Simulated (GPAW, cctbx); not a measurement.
# Bonding in Ag2S3 as X-rays see it

Question: by how much does bonding change the X-ray structure factors of Ag2S3, how firmly does DFT give the change, and what does a routine refinement make of it?

The start was made by putting kin elements into a known structure type; the compound need not exist, or be stable, in this form. All numbers below are calculated.

### 1. Find the equilibrium geometry

The density hangs on the geometry, so cell and atoms are relaxed first, with the symmetry held. The cutoff is set higher than for the density because stress converges slowly with plane waves.

Settings: GPAW 26.7.0, PBE, 570 eV, 3×3×3 k-points, Fermi–Dirac width 0.05 eV, BFGS to 0.03 eV/Å.

```text
cell
1.0
     5.840000000    0.000000000    0.000000000
     0.000000000    5.840000000    0.000000000
     0.000000000    0.000000000    5.840000000
Ag S
4 6
Direct
0.750000000 0.250000000 0.750000000
0.750000000 0.750000000 0.250000000
0.250000000 0.750000000 0.750000000
0.250000000 0.250000000 0.250000000
0.000000000 0.000000000 0.500000000
0.000000000 0.500000000 0.500000000
0.500000000 0.500000000 0.000000000
0.000000000 0.500000000 0.000000000
0.500000000 0.000000000 0.500000000
0.500000000 0.000000000 0.000000000
```

```console
$ OMP_NUM_THREADS=1 mpirun -n 4 gpaw python run.py > gpaw.log
```

```text
BFGS:    0      -32.136252        0.976390
BFGS:    1      -32.176478        0.926809
BFGS:    2      -32.481682        0.423787
BFGS:    3      -32.573073        0.047229
BFGS:    4      -32.574761        0.003118
cell  6.0216 6.0216 6.0216  90.00 90.00 90.00
volume 218.338 A^3, largest force 0.000 eV/A, largest stress 0.02 GPa
```

After 4 steps the volume has changed by +9.6 % and the energy by -0.439 eV; the largest stress left is 0.02 GPa. It took 50 s on 4 cores of Arm Neoverse V2 (shared host), peak memory 1.2 GiB.

Relaxed structure: Pn-3m (no. 224, origin choice 1), a = 6.0216 Å, b = 6.0216 Å, c = 6.0216 Å, α = 90.00°, β = 90.00°, γ = 90.00°.

```
atom  mult.    x    y    z
 Ag1      4  3/4  1/4  3/4
  S1      6    0    0  1/2
```

### 2. Density and charge transfer

X-rays see the whole electron density, so the PAW density is rebuilt with its core regions. Subtracting spherical free atoms from the same code cancels the cores and leaves the deformation density Δρ, the part due to bonding.

Settings: PBE, 450 eV, 3×3×3 k-points, Fermi–Dirac width 0.05 eV; primitive cell of 10 atoms.

```console
$ OMP_NUM_THREADS=1 mpirun -n 4 gpaw python run.py > gpaw.log
```

```text
|iter:   1|       0s |  -35.619304 | -0.15 |       |
|iter:   2|       1s |  -34.335247 | -1.65 | -1.18 |
|iter:   3|       2s |  -32.541995 | -1.50 | -1.29 |
...
|iter:   7|       4s |  -32.455133c| -5.62 | -3.27 |
|iter:   8|       5s |  -32.455144c| -6.57 | -3.97 |
|iter:   9|       5s |  -32.455142c| -7.72c| -4.54c|
```

```text
grid (60, 60, 60)  electrons 284.000  moved by bonding 1.707 e
deformation density beyond 0.5 A of the nuclei: max 0.074, min -0.164 e/A^3
atom        x       y       z   Voronoi charge  moment
Ag1    0.7500  0.2500  0.7500      0.236       0.00
Ag2    0.7500  0.7500  0.2500      0.236       0.00
Ag3    0.2500  0.7500  0.7500      0.236       0.00
Ag4    0.2500  0.2500  0.2500      0.236       0.00
S 5    0.0000  0.0000  0.5000     -0.157       0.00
S 6    0.0000  0.5000  0.5000     -0.157       0.00
S 7    0.5000  0.5000  0.0000     -0.157       0.00
S 8    0.0000  0.5000  0.0000     -0.157       0.00
S 9    0.5000  0.0000  0.5000     -0.157       0.00
S 10   0.5000  0.0000  0.0000     -0.157       0.00
mean inner potential of superposed free atoms 14.320 V
total magnetic moment 0.000 muB
```

Deformation density in a plane through the shortest contact of the Ag atom at the origin, in 0.01 e/Å³ (clipped at ±99); x from -1.6 to 4.2 Å, y from 2.4 down to -2.4 Å:

```text
  0   0  -1  -1  -2  -4   .   .   4   7   3 -10   .   .   . -12
  0   0   0   0   1   3   2  -4   0   3   2  -6 -12 -12   2  -6
  0   0   0   1   3   6   6   1   0   2   2   1  -5  -8  -5  -1
  0   0   0   0   1   4   4   2   1   1   2   4   5   3   0   0
  2   1  -1  -5  -9  -8  -2   1   2   0  -1   4   7   4   1   0
  5   3  -6  -1   . -11  -9   1   4   1  -4   .   3   1   0   0
  7   4 -10   .   .   . -12   1   6   6   .   .   .  -3  -1  -1
  4   2  -7 -11   .   3  -7   1   5   4  -2   .  -4  -2  -1   0
  2   2   0  -7  -9  -5  -2   0   2   0  -2  -3  -1   0   0   0
  1   2   4   4   2   0  -1   0   0   0  -1  -1   0   1   1   0
  0   0   4   7   4   1   0   0   0  -1  -1   0   0   0   0  -2
  1  -4   1   4   1   0   0   0   0   0   0   0  -1  -1  -3  -4
  6   .   .   .  -3  -1  -1   0   0   0   0  -1  -1  -2  -5   .
```

Atoms in or within 0.15 Å of the plane: Ag (0.0, 0.0), S (2.6, 0.0) Å. Dots mark points within about 0.45 Å of a nucleus; large values next to them are atomic features.

S gains most (-0.16 e) and Ag loses most (+0.24 e), as electronegativity suggests. Such charges fall far short of formal ones, since overlapping free atoms already put density on their neighbours. Along the shortest contact from the Ag atom at the map's origin, Ag–S at 2.61 Å, Δρ is +0.05 e/Å³ at the midpoint and highest, +0.07, 1.57 Å from Ag (points within 0.5 Å of a nucleus left out): little piles up between the atoms. At the midpoints of other shortest contacts it is +0.01 (S–S, 3.01 Å) e/Å³. Point values carry grid noise of about 0.01 e/Å³. The run needed 9 iterations, 11 s.

### 3. From the density to structure factors

The Fourier components of Δρ, added to those of the free atoms, give the static X-ray structure factors; the Mott–Bethe relation turns them into the Fourier components V of the potential that fast electrons feel.

```text
static structure factors of the conventional cell: F in electrons, V (Mott-Bethe) in volts
   h  k  l      d  |F| table  |F| free   |F| DFT   change   |V| free  |V| DFT  change %
   0  1  1  4.2579    27.257    27.264    27.446    0.182     1.802    1.733     -3.8
   1  1  1  3.4766   166.088   165.912   165.478   -0.435     5.604    5.714      2.0
   0  2  0  3.0108    88.309    87.969    87.083   -0.886     0.767    0.936     22.0
   1  2  1  2.4583    22.038    22.079    22.267    0.188     1.259    1.235     -1.9
   0  2  2  2.1290   205.806   205.658   205.180   -0.478     7.454    7.500      0.6
   1  2  2  2.0072     0.000     0.000     0.066    0.066     0.000    0.006        -
   0  3  1  1.9042    19.357    19.394    19.211   -0.183     0.960    0.973      1.4
   1  3  1  1.8156   135.001   134.813   134.420   -0.393     3.680    3.708      0.7
   2  2  2  1.7383    76.908    76.655    76.755    0.099     0.973    0.967     -0.6
   1  3  2  1.6093    17.761    17.784    17.641   -0.143     0.773    0.781      1.0
   0  4  0  1.5054   174.643   174.634   174.460   -0.174     5.203    5.211      0.2
   2  3  2  1.4605     0.000     0.000     0.211    0.211     0.000    0.009        -
   1  4  1  1.4193    16.695    16.703    16.837    0.134     0.647    0.641     -0.9
   0  3  3  1.4193    16.695    16.703    16.421   -0.282     0.647    0.659      1.8
```

The largest X-ray change among the ordinary reflections is -0.89 e on 020, 1.0 % of |F|. For electrons V goes as (Z − F)/g², so a change of F counts against Z − F, which is small at low angle and wherever the atoms' terms cancel: |V| of 020 moves by +22.0 % (0.77 to 0.94 V) against -1.0 % in |F|. 122 and 232 vanish for spherical atoms and reach 0.07 and 0.21 e through aspherical density alone. The last three rows still change by up to 0.28 e; the table stops while the angles are still low. The tabulated Hartree–Fock atoms differ from the free DFT atoms by up to 0.34 e, so the choice of reference atom matters too.

### 4. Convergence

Cutoff and k-mesh: one is changed at a time, to find what the result needs.

```
         run  ΔF 020 (e)  ΔF 022 (e)  ΔF 111 (e)  q(S) (e)  moved (e)   time
450 eV 3×3×3      -0.886      -0.478      -0.435    -0.157      1.707   11 s
250 eV 3×3×3      -0.906      -0.506      -0.457    -0.156      1.805    7 s
350 eV 3×3×3      -0.892      -0.488      -0.441    -0.161      1.716  9.3 s
750 eV 3×3×3      -0.886      -0.476      -0.434    -0.157      1.706   21 s
450 eV 1×1×1      -1.007      -0.284      -0.232    -0.170      1.949    6 s
450 eV 2×2×2      -0.781      -0.485      -0.385    -0.146      1.663   12 s
```

Within 0.02 e of the base on all three: 350 eV 3×3×3 and 750 eV 3×3×3. The largest error, 0.203 e, comes with 450 eV 1×1×1. The moved charge is off by up to 14 % among these runs. Times are from shared hosts.

### 5. Refining ordinary atoms against data with bonding

Routine crystallography fits spherical atoms. To see the bias, intensities are simulated from tabulated atoms plus the DFT change ΔF, so that bonding alone can misfit (13210 reflections of the full sphere, merged to the counts below, to 0.4 Å, 1 % proportional noise plus counting noise, assumed isotropic U as listed, Δρ smeared by the mean U) and refined with cctbx over different ranges.

```csv
range,data,R1,GooF,U Ag1 (true 0.003),U S1 (true 0.0044),largest shift (Å),"Δρ max, min (e/Å³)"
all data,366,0.0031,1.09,0.0030,0.0044,0.0000,"0.15, -0.37"
"low resolution, d > 0.84",50,0.0032,1.56,0.0029,0.0044,0.0000,"0.09, -0.13"
"high order, d < 0.75",301,0.0029,0.98,0.0030,0.0044,0.0000,"0.14, -0.22"
"occupancies free, d > 0.7",78,0.0031,1.42,0.0030,0.0044,0.0000,"0.10, -0.24"
```

With all data GooF is 1.09, diluted by the many high-angle data; the misfit shows at low resolution; the top residual peak, near noise level, lies 1.85 Å from S and 2.45 Å from Ag. No U is off by more than 3 s.u. at low resolution. Symmetry fixes every coordinate, so the shifts are zero by construction. With Ag1 held at 1 and the scale free, the other occupancies refine to S1 1.000(0.002), within three s.u. of full. Reflections that vanish for spherical atoms get no phase and drop out of the difference map, which therefore understates the bond peaks.

### 6. Answer

Bonding moves 1.71 e in the primitive cell of Ag2S3 and changes the ordinary structure factors of the conventional cell in the table above by at most 0.89 e (020, 1.0 %), and among reflections above 2 % of the strongest by up to 1.7 % (033); it gives 122, zero for spherical atoms, 0.07 e. The shortest bond, Ag–S, has Δρ = +0.05 e/Å³ at its midpoint. Within 0.02 e of the base on all three: 350 eV 3×3×3 and 750 eV 3×3×3. The largest error, 0.203 e, comes with 450 eV 1×1×1. The moved charge is off by up to 14 % among these runs. With all data GooF is 1.09, diluted by the many high-angle data. Limits: static density, frozen cores, no spin–orbit coupling.

[Outputs are excerpts: Python notices, other lines and further rows are left out; steps that failed or that the build refused (PBEsol, TPSS) are not shown.]

[Logs are printed without paths, hosts, clocks, repeated set-up lines and the standing remarks that a program may print on its own settings, such as how far it seeks lower states.]
